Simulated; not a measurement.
# Spin valve Cu(100) / 2 Ni(100) / 1 Cu(100) / 2 Ni(100) / Cu(100) and its spacer series, part 2 of 3

Aim: conductance with parallel and antiparallel films against the spacer's thickness, first Cu(100) / 2 Ni(100) / 1 Cu(100) / 2 Ni(100) / Cu(100).

unnamed code; plane-wave DFT, PBE, PAW files, collinear spin; ballistic transport by layer matching (Landauer), zero bias; PAW set soft_1.

So far, junction conductance per cell (G₀): step 2 (parallel, 1-layer spacer) 0.652. Also lead conductance per cell (G₀): step 2 0.913.

### 3. Antiparallel, 1-layer spacer, alignment antiparallel

The second film's moments are reversed.

The input, input.yaml:

```yaml
crystal:
  lattice:
    - [2.5561627297, 0.0, 0.0]
    - [0.0, 2.5561627297, 0.0]
    - [0.0, 0.0, 28.3875372907]
  atoms:
    - { symbol: Cu, position: [0.0, 0.0, 0.0318358014] }
    - { symbol: Cu, position: [0.5, 0.5, 0.0955074043] }
    - { symbol: Cu, position: [0.0, 0.0, 0.1591790071] }
    - { symbol: Cu, position: [0.5, 0.5, 0.2228506099] }
    - { symbol: Cu, position: [0.0, 0.0, 0.2865222128] }
    - { symbol: Ni, position: [0.5, 0.5, 0.3478506099], spin: 1.0 }
    - { symbol: Ni, position: [0.0, 0.0, 0.4068358014], spin: 1.0 }
    - { symbol: Cu, position: [0.5, 0.5, 0.4681641986] }
    - { symbol: Ni, position: [0.0, 0.0, 0.5294925957], spin: -1.0 }
    - { symbol: Ni, position: [0.5, 0.5, 0.5884777872], spin: -1.0 }
    - { symbol: Cu, position: [0.0, 0.0, 0.6498061844] }
    - { symbol: Cu, position: [0.5, 0.5, 0.7134777872] }
    - { symbol: Cu, position: [0.0, 0.0, 0.7771493901] }
    - { symbol: Cu, position: [0.5, 0.5, 0.8408209929] }
    - { symbol: Cu, position: [0.0, 0.0, 0.9044925957] }
    - { symbol: Cu, position: [0.5, 0.5, 0.9681641986] }
magnetization:
  spin_polarized: true
kpoints:
  mp_grid: { grid: [16, 16, 1] }
hamiltonian:
  xc: pbe
  pseudopotentials: { kind: paw, paw: { folder: soft_1 } }
scf:
  occupations: { method: fermi_dirac, width: 0.05 }
output:
  transmission:
    leads: [[0, 1]]
    kmesh: [24, 24]
    e_range: [-0.27, 0.27]
    de: 0.036
  write_potential: true
  write_density: true
  volumetric_format: npy
  elf: true
```

Launch:

```sh
$ dft run input.yaml --threads 8 --pin off --max-ram 15360MiB --backend cpu --events-out ev --progress --plain --runs-dir out
```

Numbers of over 12 decimals in the logs are rounded to 6 here.

Output:

```text
[...]
Crystal: 16 atoms, lattice volume = 185.483 Å³
Basis set: ecut = 420 eV, 3643 PW (Γ)
Bands: 183, of which v1, the nominal top of the filled ones, is band 150 counted from 1 (149 counted from 0)
Symmetry: 8 space group operations
[...]
k-points: 45 of 256
[...]
Starting moments: Σ|m| = 4 μB on 4 of 16 sites
Starting magnetic order: antiferromagnet; an inversion exchanges its spin sublattices: spin-degenerate at every k-point
[...]
SCF iter   1: F=—  HF=-102868.637492 eV  |F-HF|=—  |Δ(HF+E_count)|=         —  Δρ=1.72e-1 (↑1.72e-1 ↓1.72e-1)  dr2=5.15e2  dr2_m=6.51e0  M=0.000 μB ∫|m|=0.501 μB  β_m=0.30  ethr=3.10e-3  ⟨swp⟩=4.5  Hψ=50042  notcnv=0  defer=355
[...]
SCF iter  25: F=-102860.951343 eV  HF=-102860.951343 eV  |F-HF|=1.08e-8  |Δ(HF+E_count)|=   2.76e-9  Δρ=9.50e-7 (↑9.50e-7 ↓8.93e-7)  dr2=1.14e-8  dr2_m=3.34e-10  M=-0.000 μB ∫|m|=2.167 μB  ethr=1.75e-11  ⟨swp⟩=1.0  Hψ=33303  notcnv=0
SCF 1 converged in 25 iterations: F = -102860.951343 eV  dr2 = 1.14e-8
[...]
transmission: 811 of 8008 steps passed
transmission: 1603 of 8008 steps passed
[...]
transmission: 8008 of 8008 steps passed
SCF converged after 25 iterations
Magnetization: -0.0000 μB (150.0000 up, 150.0000 down)
Absolute magnetization: 2.1724 μB (∫|ρ↑−ρ↓|, with the PAW one-centre terms)
[...]
Per-site moments (μB) at R_I (Å): [(-5.218772340733229e-5, 1.054417), (-0.000255276, 1.054417), (-0.000180182, 1.054417), (-0.00386062, 1.054417), (0.0013699, 1.035197), (0.474335, 1.016354), (0.508273, 1.016354), (-1.1723542762446782e-7, 1.035197), (-0.508276, 1.016354), (-0.474338, 1.016354), (-0.00137001, 1.035197), (0.00386061, 1.054417), (0.000180178, 1.054417), (0.000255274, 1.054417), (5.218540946984451e-5, 1.054417), (-1.8091899206617398e-9, 1.054417)]
Free energy (F): -102860.951343 eV
[...]
Internal energy: -102860.846593 eV  (E = F + TS)
E sigma→0 (E₀):  -102860.898968 eV
Entropy (-TS):   -0.104750 eV (-6.547 meV/atom)
Fermi energy:    16.629732 eV
[...]
--- Band table (eV; the first three rows and the last of 90) ---
  k-point 0 ↑: bands = [... 146 lower, 15.6996, 15.7354, 15.9718, 16.0574, 16.0574, 16.1252, 16.1464, 16.1711, ... 29 higher]
  k-point 1 ↑: bands = [... 146 lower, 15.6790, 15.7352, 15.9316, 16.0454, 16.1217, 16.1490, 16.2390, 16.2815, ... 29 higher]
  k-point 2 ↑: bands = [... 146 lower, 15.6289, 15.8423, 15.9726, 15.9776, 16.0391, 16.1076, 16.1299, 16.5592, ... 29 higher]
  k-point 44 ↓: bands = [... 146 lower, 18.7374, 18.7374, 18.8041, 18.8041, 19.9732, 19.9732, 20.0043, 20.0043, ... 29 higher]
--- Transmission ---
  basis      : 61 plane waves across, 44 finite elements along
  points     : 91, standing for a mesh of 24 x 24
[...]
filled         : 13.9 meV under the level at which it is neutral
    channels       : 9.114583e-1 up, 9.114583e-1 down
[...]
slowest decay  : 0.0854 /Å at (0.4583, 0.3750)
  junction   : crystal 0 to crystal 0, -0.70 to 25.88 Å
    transmission   : 5.073841e-1 up, 5.074702e-1 down
[...]
resistance     : 6.2521e-4 Ω µm² beyond half of each lead's own
```

Run time: 4.7 min. Hardware: 8 threads of Intel Xeon at 2.70GHz, shared host; peak memory 3.1 GiB; 31 min of CPU time.

This step gave:

| Quantity | Value |
| --- | --- |
| free energy | -102860.9513 eV |
| energy at zero smearing | -102860.8990 eV |
| absolute magnetization | 2.172 μB |
| estimated errors of the lead's conductance | 0, 4.6, 0.2 % (band edges, k-mesh, distance from neutral) |
| lead conductance per cell | 0.9123 G₀ |
| conductance of the junction | 6.45e14 S/m² |
| junction conductance per cell | 0.5442 G₀ |
| estimated errors of the junction's conductance | 0.8, 0, 5.5, 1.3, 0.2 % (energy step, band edges, k-mesh, leads' steps, distance from neutral) |
| area resistance that the stack adds (contact term taken off, spin by spin) | 0.6252 fΩ m² |

Per spin. The transmission, zone mean, T up = T down by energy, zero at the Fermi level:

```
energy (eV)  transmission, zone mean, T up = T down
     -0.270                                   0.498
     -0.234                                   0.493
     -0.198                                   0.493
     -0.162                                   0.520
     -0.126                                   0.561
     -0.090                                   0.580
     -0.054                                   0.588
     -0.018                                   0.550
      0.018                                   0.507
      0.054                                   0.551
      0.090                                   0.586
      0.126                                   0.637
      0.162                                   0.664
      0.198                                   0.661
      0.234                                   0.690
      0.270                                   0.699
```

Transmission over k1 and k2. At -0.0180 eV from the Fermi level (the log's summary may quote the solved energy on the other side of it), spin up.

Ten even steps from '_' (0.000) to '@' (1.000):
```
________..____________**@@**____________..______
____..@@**--::..::++##%%**%%##++::..::--**@@..__
____@@@@%%##**++++**@@%%==%%@@**++++**##%%@@@@__
__..**%%@@@@##--::::**@@@@@@**::::--##@@@@%%**..
____--##@@@@%%==____++@@@@@@++____==%%@@@@##--__
____::**##%%@@%%--::**@@@@@@**::--%%@@%%##**::__
____..++--==%%@@@@**##@@@@@@##**@@@@%%==--++..__
____::++::__--@@@@@@%%@@@@@@%%@@@@@@--__::++::__
____++**::__::**@@@@@@@@%%@@@@@@@@**::__::**++__
____##@@**++**##%%@@@@@@##@@@@@@%%##**++**@@##__
__**%%%%@@@@@@@@@@@@@@%%++%%@@@@@@@@@@@@@@%%%%**
__@@**==@@@@@@@@@@%%##++@@++##%%@@@@@@@@@@==**@@
__**%%%%@@@@@@@@@@@@@@%%++%%@@@@@@@@@@@@@@%%%%**
____##@@**++**##%%@@@@@@##@@@@@@%%##**++**@@##__
____++**::__::**@@@@@@@@%%@@@@@@@@**::__::**++__
____::++::__--@@@@@@%%@@@@@@%%@@@@@@--__::++::__
____..++--==%%@@@@**##@@@@@@##**@@@@%%==--++..__
____::**##%%@@%%--::**@@@@@@**::--%%@@%%##**::__
____--##@@@@%%==____++@@@@@@++____==%%@@@@##--__
__..**%%@@@@##--::::**@@@@@@**::::--##@@@@%%**..
____@@@@%%##**++++**@@%%==%%@@**++++**##%%@@@@__
____..@@**--::..::++##%%**%%##++::..::--**@@..__
________..____________**@@**____________..______
________________________________________________
```
Columns: k1 (b1) from -0.5 to 0.458; rows upwards: k2 (b2) from -0.5 to 0.458.

Transmission over k1 and k2. At -0.0180 eV from the Fermi level (the log's summary may quote the solved energy on the other side of it), spin down.

Values, 12 rows by 16 columns, each cell a mean:
```
0.000 0.063 0.447 0.247 0.103 0.103 0.324 0.636 0.776 0.519 0.226 0.095 0.134 0.314 0.352 0.032
0.022 0.552 0.927 0.865 0.593 0.417 0.584 0.874 0.766 0.824 0.458 0.439 0.718 0.895 0.884 0.308
0.008 0.186 0.724 0.880 0.832 0.358 0.320 0.847 0.974 0.713 0.197 0.506 0.917 0.849 0.541 0.105
0.001 0.132 0.467 0.249 0.747 0.952 0.793 0.936 0.961 0.876 0.838 0.952 0.503 0.280 0.430 0.067
0.021 0.439 0.688 0.356 0.548 0.829 0.974 0.969 0.837 0.975 0.943 0.769 0.413 0.409 0.744 0.247
0.259 0.769 0.756 0.967 0.979 0.967 0.883 0.744 0.745 0.785 0.928 0.972 0.977 0.960 0.693 0.773
0.124 0.646 0.862 0.770 0.833 0.916 0.974 0.915 0.723 0.941 0.963 0.897 0.791 0.790 0.853 0.510
0.005 0.261 0.501 0.125 0.491 0.894 0.934 0.969 0.916 0.943 0.945 0.839 0.248 0.195 0.542 0.134
0.003 0.130 0.563 0.614 0.934 0.751 0.550 0.892 0.976 0.797 0.535 0.847 0.834 0.583 0.443 0.069
0.027 0.346 0.860 0.934 0.665 0.219 0.319 0.849 0.956 0.711 0.171 0.310 0.842 0.937 0.707 0.214
0.000 0.384 0.896 0.612 0.389 0.377 0.683 0.843 0.663 0.828 0.541 0.366 0.450 0.686 0.834 0.192
0.000 0.000 0.022 0.033 0.005 0.001 0.023 0.233 0.409 0.141 0.007 0.001 0.010 0.049 0.000 0.000
```
Columns: k1 (b1) from -0.5 to 0.458; rows upwards: k2 (b2) from -0.5 to 0.458.

Spin density in the ca plane at fractional y = 0.000, with atoms of Cu and Ni within 0.2 Å of it.

Ten even steps from '0' (-1.5 e/Å³) to '9' (1.6 e/Å³), each cell a mean:
```
44444444444444444444444444456754444444124444
44444444444444444444444444445554444444444444
44444444444444444444444444444444444444444444
44444444444444444444444444444444444444444444
44444444444444444444444444444444444444444444
44444444444444444444444444445544444444444444
44444444444444444444444444446654444444334444
44444444444444444444444444457964444444014444
```
Columns run along c (16.0 Å, from fractional 0.04 to 0.60 of the cell), rows up along a (2.6 Å). Atoms in or near the plane, at fractional coordinates: Cu at (0.16, 0.00), Cu at (0.29, 0.00), Ni at (0.41, 0.00), Ni at (0.53, 0.00).

Electrostatic potential energy in the ca plane at fractional y = 0.000, with atoms of Cu and Ni within 0.2 Å of it. With pseudopotentials it is smooth inside the atoms' cores, unlike the true potential.

Ten even steps from '0' (-47 eV) to '9' (20 eV), each cell a mean:
```
03899997300389999720038999968977999976986899
36899998633699999853369999976668999986667999
78999999877999999987799999998789999998779999
99999999999999999999999999999999999999999999
89999999988999999998899999998899999999889999
57999999755799999975579999986678999997667999
04899998400489999830148999967867999986876899
02799997200289999720028999869976999977996899
```
Columns run along c (16.0 Å, from fractional 0.04 to 0.60 of the cell; values clipped at the 3rd and 97th percentile), rows up along a (2.6 Å). Atoms in or near the plane, at fractional coordinates: Cu at (0.16, 0.00), Cu at (0.29, 0.00), Ni at (0.41, 0.00), Ni at (0.53, 0.00).

ELF in the ca plane at fractional y = 0.000, with atoms of Cu and Ni within 0.2 Å of it. It is the smooth field of the valence electrons, not physical close to the nuclei.

Ten even steps from '0' (0.15) to '9' (0.95), each cell a mean:
```
30001100033000110003200011016840011002871001
00011110000001111000000111001210111100220011
00111111000011111100001111100000111110000111
01110011100111001110012111211011100111011211
00111111000011111100001111110001110110001111
00011110000001111000000111100100111100100011
10001100011000110001100111004620011001651011
50001100055000110006500010018950001004992001
```
Columns run along c (16.0 Å, from fractional 0.04 to 0.60 of the cell), rows up along a (2.6 Å). Atoms in or near the plane, at fractional coordinates: Cu at (0.16, 0.00), Cu at (0.29, 0.00), Ni at (0.41, 0.00), Ni at (0.53, 0.00).

The conductance of the junction is 6.5e14 S/m², 17 % under the 7.7e14 S/m² of the last finished run.

### 4. Magnetoresistance, 1-layer spacer

This step: plane-wave DFT, PBE, PAW files, collinear spin; ballistic transport by layer matching (Landauer), zero bias; (parallel - antiparallel) / antiparallel conductance; PAW set soft_1.

Numbers from this step:

| Item | Value |
| --- | --- |
| parallel | 7.74e14 |
| antiparallel | 6.45e14 |
| magnetoresistance | 19.89 % |

Parallel films pass 0.774 and antiparallel ones 0.645×10¹⁵ S/m², a magnetoresistance of 20 %: one spin passes both films easily only when they are parallel.

### 5. Coupling energy, 1-layer spacer

This step: plane-wave DFT, PBE, PAW files, collinear spin; ballistic transport by layer matching (Landauer), zero bias; (E parallel - E antiparallel) / 2A, printed in mJ/m^2; PAW set soft_1.

This step gave:

* E parallel less E antiparallel: -0.007003 eV
* coupling of the two films: -8.587 mJ/m²

The parallel state lies lower, by 7.0 meV per cell.

### 6. Parallel, 2-layer spacer, spacer layers 2

The spacer grows to 2 layers, parallel moments first.

This step: plane-wave DFT, PBE, PAW files, collinear spin; ballistic transport by layer matching (Landauer), zero bias; PAW set soft_1.

System of this step: Cu(100) / 2 Ni(100) / 2 Cu(100) / 2 Ni(100) / Cu(100). The cell holds 16 atoms: 12 Cu and 4 Ni. Its edges and angles: a = 2.556 Å, b = 2.556 Å, c = 28.388 Å, α = 90.0°, β = 90.0°, γ = 90.0°. It derives from Cu and Ni. Regions: lead, 10 atoms (10 Cu); films, 6 atoms (4 Ni and 2 Cu). The structure is stacked along c, and the current runs across the ab planes.

Edit input.yaml of step 3 so:

```diff
@@ -14,5 +14,5 @@
     - { symbol: Cu, position: [0.5, 0.5, 0.4681641986] }
-    - { symbol: Ni, position: [0.0, 0.0, 0.5294925957], spin: -1.0 }
-    - { symbol: Ni, position: [0.5, 0.5, 0.5884777872], spin: -1.0 }
-    - { symbol: Cu, position: [0.0, 0.0, 0.6498061844] }
+    - { symbol: Cu, position: [0.0, 0.0, 0.5318358014] }
+    - { symbol: Ni, position: [0.5, 0.5, 0.5931641986], spin: 1.0 }
+    - { symbol: Ni, position: [0.0, 0.0, 0.6521493901], spin: 1.0 }
     - { symbol: Cu, position: [0.5, 0.5, 0.7134777872] }
@@ -40,2 +40 @@
   volumetric_format: npy
-  elf: true
```

Output:

```text
[...]
Crystal: 16 atoms, lattice volume = 185.483 Å³
Basis set: ecut = 420 eV, 3643 PW (Γ)
Bands: 183, of which v1, the nominal top of the filled ones, is band 150 counted from 1 (149 counted from 0)
Symmetry: 16 space group operations
[...]
k-points: 45 of 256
[...]
Starting moments: Σ|m| = 4 μB on 4 of 16 sites
[...]
points     : 91, standing for a mesh of 24 x 24
[...]
filled         : 7.7 meV under the level at which it is neutral
    channels       : 9.114583e-1 up, 9.114583e-1 down
[...]
slowest decay  : 0.0815 /Å at (0.4583, 0.3750)
  junction   : crystal 0 to crystal 0, 0.70 to 27.28 Å
    transmission   : 7.680678e-1 up, 4.955132e-1 down
[...]
resistance     : 2.9654e-4 Ω µm² beyond half of each lead's own
[key lines of the parts left out:]
SCF converged after 24 iterations
Magnetization: 1.6476 μB (150.8238 up, 149.1762 down)
Free energy (F): -102860.985042 eV
Fermi energy:    16.626878 eV
```

The job ended after 3.5 min (8 threads; peak memory 3.1 GiB; 23 min of CPU time).

This step gave:

```yaml
free_energy: -102860.9850 eV
energy_at_zero_smearing: -102860.9340 eV
magnetization: 1.648 μB
absolute_magnetization: 1.995 μB
step_of_the_lead_s_potential: 4.5 meV
estimated_errors_of_the_lead_s_conductance: 0, 4.5, 0.1 % (band edges, k-mesh, distance from neutral)
lead_conductance_per_cell: 0.9129 G₀
conductance_of_the_junction: 7.43e14 S/m²
junction_conductance_per_cell: 0.6263 G₀
estimated_errors_of_the_junction_s_conductance: 0.1, 0, 4.1, 2.7, 0.4 % (energy step, band edges, k-mesh, leads' steps, distance from neutral)
area_resistance_that_the_stack_adds_contact_term_taken_off_spin_by_spin: 0.2965 fΩ m²
```

Per spin. The transmission, zone mean by energy, zero at the Fermi level:

```
energy (eV)   T up  T down
     -0.270  0.678   0.407
     -0.234  0.684   0.450
     -0.198  0.697   0.462
     -0.162  0.703   0.501
     -0.126  0.737   0.498
     -0.090  0.743   0.500
     -0.054  0.752   0.465
     -0.018  0.762   0.467
      0.018  0.768   0.496
      0.054  0.770   0.509
      0.090  0.777   0.569
      0.126  0.765   0.616
      0.162  0.772   0.647
      0.198  0.774   0.658
      0.234  0.779   0.669
      0.270  0.800   0.676
```

The conductance of the junction is 7.4e14 S/m², 15 % over the 6.5e14 S/m² of the last finished run.

### 7. Antiparallel, 2-layer spacer, spacer layers 2, alignment antiparallel

The second film's moments are reversed.

Edit input.yaml of step 6 so:

```diff
@@ -15,4 +15,4 @@
     - { symbol: Cu, position: [0.0, 0.0, 0.5318358014] }
-    - { symbol: Ni, position: [0.5, 0.5, 0.5931641986], spin: 1.0 }
-    - { symbol: Ni, position: [0.0, 0.0, 0.6521493901], spin: 1.0 }
+    - { symbol: Ni, position: [0.5, 0.5, 0.5931641986], spin: -1.0 }
+    - { symbol: Ni, position: [0.0, 0.0, 0.6521493901], spin: -1.0 }
     - { symbol: Cu, position: [0.5, 0.5, 0.7134777872] }
```

Output:

```text
[...]
Crystal: 16 atoms, lattice volume = 185.483 Å³
Basis set: ecut = 420 eV, 3643 PW (Γ)
Bands: 183, of which v1, the nominal top of the filled ones, is band 150 counted from 1 (149 counted from 0)
Symmetry: 8 space group operations
[...]
k-points: 45 of 256
[...]
Starting moments: Σ|m| = 4 μB on 4 of 16 sites
[...]
points     : 91, standing for a mesh of 24 x 24
[...]
filled         : 7.3 meV under the level at which it is neutral
    channels       : 9.114583e-1 up, 9.114583e-1 down
[...]
slowest decay  : 0.0817 /Å at (0.4583, 0.3750)
  junction   : crystal 0 to crystal 0, 0.70 to 27.28 Å
    transmission   : 5.634724e-1 up, 5.634757e-1 down
[...]
resistance     : 6.2762e-4 Ω µm² beyond half of each lead's own
[key lines of the parts left out:]
SCF converged after 29 iterations
Magnetization: -0.0000 μB (150.0000 up, 150.0000 down)
Free energy (F): -102860.982032 eV
Fermi energy:    16.625705 eV
```

Run time: 4.9 min. Hardware: 8 threads; peak memory 3.2 GiB; 33 min of CPU time.

Numbers from this step:

| Property | Result |
| --- | --- |
| free energy | -102860.9820 eV |
| energy at zero smearing | -102860.9287 eV |
| absolute magnetization | 1.924 μB |
| step of the lead's potential | 4.2 meV |
| lead conductance per cell | 0.9130 G₀ |
| conductance of the junction | 6.45e14 S/m² |
| junction conductance per cell | 0.5436 G₀ |
| estimated errors of the junction's conductance | 0.3, 0, 5.7, 4.2, 0.6 % (energy step, band edges, k-mesh, leads' steps, distance from neutral) |
| area resistance that the stack adds (contact term taken off, spin by spin) | 0.6276 fΩ m² |

Per spin. Table of transmission, zone mean, T up = T down by energy, zero at the Fermi level:

```
energy (eV)  transmission, zone mean, T up = T down
     -0.270                                   0.464
     -0.234                                   0.468
     -0.198                                   0.476
     -0.162                                   0.520
     -0.126                                   0.542
     -0.090                                   0.562
     -0.054                                   0.547
     -0.018                                   0.507
      0.018                                   0.563
      0.054                                   0.567
      0.090                                   0.615
      0.126                                   0.652
      0.162                                   0.666
      0.198                                   0.679
      0.234                                   0.690
      0.270                                   0.703
```

The conductance of the junction is 6.4e14 S/m², 13 % under the 7.4e14 S/m² of the last finished run.

### 8. Magnetoresistance, 2-layer spacer

This step: plane-wave DFT, PBE, PAW files, collinear spin; ballistic transport by layer matching (Landauer), zero bias; (parallel - antiparallel) / antiparallel conductance; PAW set soft_1.

Numbers from this step:

```yaml
parallel: 7.43e14
magnetoresistance: 15.22 %
```

Parallel films pass 0.743 and antiparallel ones 0.645×10¹⁵ S/m², a magnetoresistance of 15 %: one spin passes both films easily only when they are parallel.

### 9. Coupling energy, 2-layer spacer

This step: plane-wave DFT, PBE, PAW files, collinear spin; ballistic transport by layer matching (Landauer), zero bias; (E parallel - E antiparallel) / 2A, printed in mJ/m^2; PAW set soft_1.

Numbers from this step:

```
E parallel less E antiparallel : -0.005302 eV
coupling of the two films      : -6.500 mJ/m²
```

The parallel state lies lower, by 5.3 meV per cell.

[end of part 2 of 3]

[Logs are printed without paths, hosts, clocks, repeated set-up lines and the standing remarks that a program may print on its own settings, such as how far it seeks lower states.]

[Hosts, paths, dates, database ids (printed as entryN), source tags and the programs' standing remarks are cut or masked in the printed files.]
